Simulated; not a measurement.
# Interface layers in NbN/MoS2/NbN, part 2 of 7

The clean NbN/MoS2/NbN junction against two with a changed interface. Both electrodes are NbN rock salt(111); the barrier is MoS2 2H layers (two layers in the relaxed core). In the first transport cell, after relaxation, the nearest pair of electrode and barrier is N–S at 3.30 Å, at a slant, too long for a bond, at the lower face and N–S at 3.30 Å, at a slant, too long for a bond, at the upper one. A gap without bonds adds to the barrier. Added layers are forced onto the same net, whatever their own spacing. All share a net of side 3.125 Å, which strains the lower electrode by +0.0 % and the barrier by -1.4 %, against typed lattice constants near PBE's. The first steps treat the bulk electrodes alone.

PBE+D3(BJ) DFT, plane waves, PAW files (the session's first sound run).

So far: The starting structure; The strained electrode.

### Step 3. Relaxation, 14 atoms, spin none, start network

System of this step: NbN/MoS2/NbN. The cell holds 14 atoms: 4 Nb, 4 N, 4 S and 2 Mo. Cell: a = 3.125 Å, b = 3.125 Å, c = 38.751 Å, α = 90.0°, β = 90.0°, γ = 120.0°. Vacuum lies along c.

The starting distances are typed guesses, too rough for a quantity that is exponential in distance. A short slab in vacuum serves: only the barrier and the layers next to it are taken over, and later cells can add or drop layers in the barrier's middle. The dipole correction removes the field that unlike faces would set up across the vacuum. Dispersion is added because the sheets are held by van der Waals forces.

The input, input.yaml:

```yaml
crystal:
  lattice:
    - [3.125, 0.0, 0.0]
    - [-1.5625, 2.7063293868, 0.0]
    - [0.0, 0.0, 38.7513709557]
  atoms:
    - { symbol: Nb, position: [0.33333333, 0.66666667, 0.206444309] }
    - { symbol: "N", position: [0.66666667, 0.33333333, 0.2393737717] }
    - { symbol: Nb, position: [0.0, 0.0, 0.2723032345] }
    - { symbol: "N", position: [0.33333333, 0.66666667, 0.3052326972] }
    - { symbol: S, position: [0.66666667, 0.33333333, 0.3800687592] }
    - { symbol: Mo, position: [0.33333333, 0.66666667, 0.4203253995] }
    - { symbol: S, position: [0.66666667, 0.33333333, 0.4605820397] }
    - { symbol: S, position: [0.33333333, 0.66666667, 0.5394179603] }
    - { symbol: Mo, position: [0.66666667, 0.33333333, 0.5796746005] }
    - { symbol: S, position: [0.33333333, 0.66666667, 0.6199312408] }
    - { symbol: "N", position: [0.66666667, 0.33333333, 0.6947673028] }
    - { symbol: Nb, position: [0.0, 0.0, 0.7276967655] }
    - { symbol: "N", position: [0.33333333, 0.66666667, 0.7606262283] }
    - { symbol: Nb, position: [0.66666667, 0.33333333, 0.793555691] }
kpoints:
  mp_grid: { grid: [8, 8, 1] }
scf:
  occupations: { method: fermi_dirac, width: 0.1 }
  max_iter: 150
hamiltonian:
  xc: pbe
  dispersion: d3bj
efield:
  axis: 3
  dipole_correction: true
relax:
  f_tol: 0.04
  max_steps: 60
output:
  forces: true
```

On the command line:

```console
$ dft run input.yaml --threads 8 --pin off --max-ram 24576MiB --backend cpu --events-out ev --progress --plain --runs-dir out
```

Numbers of over 12 decimals in the logs are rounded to 6 here.

The program printed:

```text
[...]
Crystal: 14 atoms, lattice volume = 327.731 Å³
Basis set: ecut = 420 eV, 6381 PW (Γ), exchange–correlation on 48×48×540 points (8 copies of the dense FFT grid, shifted against one another)
Bands: 76, of which v1, the nominal top of the filled ones, is band 62 counted from 1 (61 counted from 0)
Symmetry: 6 space group operations
k-points: 10 of 64 (time reversal used)
[...]
SCF iter   1: F=—  HF=-33277.436344 eV  |F-HF|=—  |Δ(HF+E_count)|=         —  Δρ=6.04e-3  dr2=7.81e-1  ethr=1.77e-3  p=0.000 e·Å  D=2.43e-13 V/Å  ΔV_dip=-0.00 eV  dr2_dipole=1.55e-8  V_vac-E_F(+/−)=5.10/5.09 eV  ⟨swp⟩=7.5  Hψ=3613  notcnv=0
efield: sawtooth ramp at fractional position 0.9500 (placed from the atoms, in the widest stretch of the axis that holds none; the zero of the levels goes with the place), width 0.1000; the density the first Hamiltonian is built on has a dipole p = 0.000 e·Å; the dipole correction subtracts the counter field D = 2.43e-13 V/Å, which shifts the + side's vacuum level by -0.00 eV against the − side's; the planar-averaged density in the ramp window peaks in size at 1.1e-4 e/Å³
[...]
SCF iter   2: F=—  HF=-33278.770111 eV  |F-HF|=—  |Δ(HF+E_count)|=    1.33e0  Δρ=2.54e-2  dr2=1.48e2  ethr=6.30e-4  p=-0.000 e·Å  D=-1.11e-5 V/Å  ΔV_dip=0.00 eV  dr2_dipole=6.96e-4  V_vac-E_F(+/−)=4.04/4.04 eV  ⟨swp⟩=3.2  Hψ=1329  notcnv=0  recentre
[...]
SCF iter  11: F=-33277.373797 eV  HF=-33277.373814 eV  |F-HF|=1.71e-5  |Δ(HF+E_count)|=   1.81e-6  Δρ=2.26e-5  dr2=1.80e-5  ethr=3.23e-8  p=0.000 e·Å  D=4.80e-7 V/Å  ΔV_dip=-0.00 eV  dr2_dipole=3.64e-9  V_vac-E_F(+/−)=4.67/4.67 eV  ⟨swp⟩=4.0  Hψ=2997  notcnv=0
WARN: efield: at this solve's end the planar-averaged density reaches 1.34e-5 e/Å³ inside the ramp window [0.9242, 0.0758] (bound 1e-5 e/Å³); the window's nearer edge stands 5.06 Å from this solve's nearest atom along the axis. Its work functions, free energy, forces, stress, dipole, levels and responses can be off, and this figure does not tell by how much. A short vacuum, a low `basis.ecutwfc` or `basis.ecutrho_ratio` and negative occupations (`scf.occupations.method`) can put density there. See the manual's quickstart, § The vacuum guard
SCF 1 converged in 11 iterations: F = -33277.373797 eV  dr2 = 1.80e-5
[...]
relax step   1: F+E_penalty+E_count = -33277.37379732 eV  Δ(F+E_penalty+E_count) = +0.000e0 eV  max|allowed force component| = 4.200e0 eV/Å  Δτ_max = 0.0000 Å  (11 SCF iters, dr2 threshold 4.00e-5 eV, accepted)
[...]
SCF iter   1: F=—  HF=-33279.336025 eV  |F-HF|=—  |Δ(HF+E_count)|=         —  Δρ=1.73e-2  dr2=9.65e-1  ethr=7.39e-4  p=0.000 e·Å  D=4.80e-7 V/Å  ΔV_dip=-0.00 eV  dr2_dipole=7.88e-10  V_vac-E_F(+/−)=4.68/4.68 eV  ⟨swp⟩=1.1  Hψ=2838  notcnv=0
efield: sawtooth ramp at fractional position 0.9500 (handed on by an earlier solve), width 0.1000; the density the first Hamiltonian is built on has a dipole p = 0.000 e·Å; the dipole correction subtracts the counter field D = 4.80e-7 V/Å, which shifts the + side's vacuum level by -0.00 eV against the − side's; the planar-averaged density in the ramp window peaks in size at 7.5e-6 e/Å³
[...]
SCF iter   2: F=—  HF=-33279.332747 eV  |F-HF|=—  |Δ(HF+E_count)|=   3.28e-3  Δρ=1.68e-2  dr2=1.26e0  ethr=7.39e-4  p=0.000 e·Å  D=1.03e-7 V/Å  ΔV_dip=-0.00 eV  dr2_dipole=9.30e-8  V_vac-E_F(+/−)=4.72/4.72 eV  ⟨swp⟩=3.7  Hψ=1848  notcnv=0
[...]
SCF iter   8: F=-33279.063976 eV  HF=-33279.063967 eV  |F-HF|=8.93e-6  |Δ(HF+E_count)|=   2.11e-6  Δρ=5.66e-5  dr2=8.84e-6  ethr=8.06e-8  p=0.000 e·Å  D=7.79e-9 V/Å  ΔV_dip=-0.00 eV  dr2_dipole=7.86e-12  V_vac-E_F(+/−)=4.76/4.76 eV  ⟨swp⟩=3.2  Hψ=2837  notcnv=0
[...]
SCF 2 converged in 8 iterations: F = -33279.063976 eV  dr2 = 8.84e-6
relax step   2: F+E_penalty+E_count = -33279.06397551 eV  Δ(F+E_penalty+E_count) = -1.690e0 eV  max|allowed force component| = 1.134e0 eV/Å  Δτ_max = 0.1956 Å  (8 SCF iters, dr2 threshold 1.00e-4 eV, accepted)
[...]
SCF iter   8: F=-33279.170706 eV  HF=-33279.170698 eV  |F-HF|=7.91e-6  |Δ(HF+E_count)|=   3.61e-5  Δρ=6.28e-5  dr2=1.46e-5  ethr=6.49e-8  p=0.000 e·Å  D=1.01e-7 V/Å  ΔV_dip=-0.00 eV  dr2_dipole=2.95e-11  V_vac-E_F(+/−)=4.79/4.79 eV  ⟨swp⟩=3.5  Hψ=2896  notcnv=0
SCF 3 converged in 8 iterations: F = -33279.170706 eV  dr2 = 1.46e-5
[...]
relax step   3: F+E_penalty+E_count = -33279.17070595 eV  Δ(F+E_penalty+E_count) = -1.067e-1 eV  max|allowed force component| = 1.739e-1 eV/Å  Δτ_max = 0.1930 Å  (8 SCF iters, dr2 threshold 8.04e-5 eV, accepted)
[...]
relax step   4: F+E_penalty+E_count = -33279.19240506 eV  Δ(F+E_penalty+E_count) = -2.170e-2 eV  max|allowed force component| = 1.984e-1 eV/Å  Δτ_max = 0.1507 Å  (9 SCF iters, dr2 threshold 1.89e-6 eV, accepted)
[...]
relax step   5: F+E_penalty+E_count = -33279.20081936 eV  Δ(F+E_penalty+E_count) = -8.414e-3 eV  max|allowed force component| = 7.911e-2 eV/Å  Δτ_max = 0.1905 Å  (10 SCF iters, dr2 threshold 2.46e-6 eV, accepted)
SCF iter   1: F=—  HF=-33279.213323 eV  |F-HF|=—  |Δ(HF+E_count)|=         —  Δρ=4.23e-3  dr2=7.93e-2  ethr=1.30e-3  p=0.000 e·Å  D=1.93e-8 V/Å  ΔV_dip=-0.00 eV  dr2_dipole=2.07e-8  V_vac-E_F(+/−)=4.79/4.79 eV  ⟨swp⟩=3.9  Hψ=1587  notcnv=0
[...]
SCF iter  10: F=-33279.203399 eV  HF=-33279.203399 eV  |F-HF|=2.92e-8  |Δ(HF+E_count)|=   6.42e-8  Δρ=2.48e-6  dr2=5.06e-8  ethr=8.06e-11  p=-0.000 e·Å  D=-1.46e-8 V/Å  ΔV_dip=0.00 eV  dr2_dipole=2.98e-9  V_vac-E_F(+/−)=4.80/4.80 eV  ⟨swp⟩=5.1  Hψ=2606  notcnv=0
SCF 6 converged in 10 iterations: F = -33279.203399 eV  dr2 = 5.06e-8
relax step   6: F+E_penalty+E_count = -33279.20339909 eV  Δ(F+E_penalty+E_count) = -2.580e-3 eV  max|allowed force component| = 2.815e-2 eV/Å  Δτ_max = 0.0538 Å  (10 SCF iters, accepted)
SCF converged after 10 iterations
Free energy (F): -33279.203399 eV
[...]
Internal energy: -33279.066153 eV  (E = F + TS)
E sigma→0 (E₀):  -33279.134776 eV
Entropy (-TS):   -0.137246 eV (-9.803 meV/atom)
Fermi energy:    6.624256 eV
Dipole field:    D = -0.000057 V/Å  (p = -0.000104 e·Å, saw-weighted, corrected)
Work function:   Φ+ = 4.8008 eV   Φ− = 4.7986 eV
Levels:          The Fermi level and band energies are counted from a zero that moves with the ramp; work functions are not
[...]
--- Forces (eV/Å), atoms counted from 1 ---
  atom   1  Nb     0.00000000    -0.00000000     0.02723370
  atom   2  N      0.00000000     0.00000000     0.02813637
  atom   3  Nb     0.00000000    -0.00000000    -0.02535587
  atom   4  N      0.00000000    -0.00000000    -0.02547977
  atom   5  S      0.00000000    -0.00000000    -0.01034067
  atom   6  Mo     0.00000000     0.00000000    -0.00116130
  atom   7  S      0.00000000    -0.00000000    -0.02662923
  atom   8  S      0.00000000     0.00000000     0.02656416
  atom   9  Mo     0.00000000     0.00000000     0.00125208
  atom  10  S      0.00000000     0.00000000     0.01034087
  atom  11  N      0.00000000     0.00000000     0.02543726
  atom  12  Nb     0.00000000     0.00000000     0.02544872
  atom  13  N      0.00000000    -0.00000000    -0.02814657
  atom  14  Nb     0.00000000     0.00000000    -0.02729096
  max |Σ_I F_I| component: 8.80e-6 eV/Å
--- Relaxed structure (6 steps of the walk, 6 accepted, 0 SCFs on fresh bases) ---
  F+E_penalty+E_count = -33279.20339909 eV   max|allowed force component| = 2.815e-2 eV/Å
  atoms:
    - { symbol: Nb, position: [0.333333, 0.666667, 0.221254] }
    - { symbol: N, position: [0.666667, 0.333333, 0.251903] }
    - { symbol: Nb, position: [-2.4089592294941943e-17, 0, 0.287457] }
    - { symbol: N, position: [0.333333, 0.666667, 0.311235] }
    - { symbol: S, position: [0.666667, 0.333333, 0.382458] }
    - { symbol: Mo, position: [0.333333, 0.666667, 0.423061] }
    - { symbol: S, position: [0.666667, 0.333333, 0.463590] }
    - { symbol: S, position: [0.333333, 0.666667, 0.536410] }
    - { symbol: Mo, position: [0.666667, 0.333333, 0.576939] }
    - { symbol: S, position: [0.333333, 0.666667, 0.617542] }
    - { symbol: N, position: [0.666667, 0.333333, 0.688764] }
    - { symbol: Nb, position: [2.4089861382959958e-17, 0, 0.712543] }
    - { symbol: N, position: [0.333333, 0.666667, 0.748097] }
    - { symbol: Nb, position: [0.666667, 0.333333, 0.778746] }
```

Run time: 19 s. Hardware: 8 threads of Arm Neoverse V2, shared host; peak memory 1.3 GiB; 2.3 min of CPU time.

The steps of the relaxation:

| step | energy less that of the first step (eV) | largest force component (eV/Å) |
| --- | --- | --- |
| 1 | 0.0000 | 4.2000 |
| 2 | -1.6902 | 1.1344 |
| 3 | -1.7969 | 0.1739 |
| 4 | -1.8186 | 0.1984 |
| 5 | -1.8270 | 0.0791 |
| 6 | -1.8296 | 0.0281 |

Forces are held to the 6 operations that the run works with; a distortion that breaks them can't arise in this run.

The atoms that moved most (Å):

| atom | dx | dy | dz | length |
| --- | --- | --- | --- | --- |
| Nb12 | 0.000 | 0.000 | -0.587 | 0.587 |
| Nb3 | 0.000 | 0.000 | 0.587 | 0.587 |
| Nb14 | 0.000 | 0.000 | -0.574 | 0.574 |
| Nb1 | 0.000 | 0.000 | 0.574 | 0.574 |
| N13 | 0.000 | 0.000 | -0.486 | 0.486 |
| N2 | 0.000 | 0.000 | 0.486 | 0.486 |
| N11 | 0.000 | 0.000 | -0.233 | 0.233 |
| N4 | 0.000 | 0.000 | 0.233 | 0.233 |

Numbers from this step:

```
free energy  : -33279.2034 eV
Fermi energy : 6.624 eV
```

The largest force component on a free atom ends at 0.028 eV/Å. At one or more of this run's solves the program warned of density in the dipole ramp over its bound, where dipole, forces and levels can be off.

[end of part 2 of 7]

[Logs are printed without paths, hosts, clocks, repeated set-up lines and the standing remarks that a program may print on its own settings, such as how far it seeks lower states.]

[Hosts, paths, dates, database ids (printed as entryN), source tags and the programs' standing remarks are cut or masked in the printed files.]
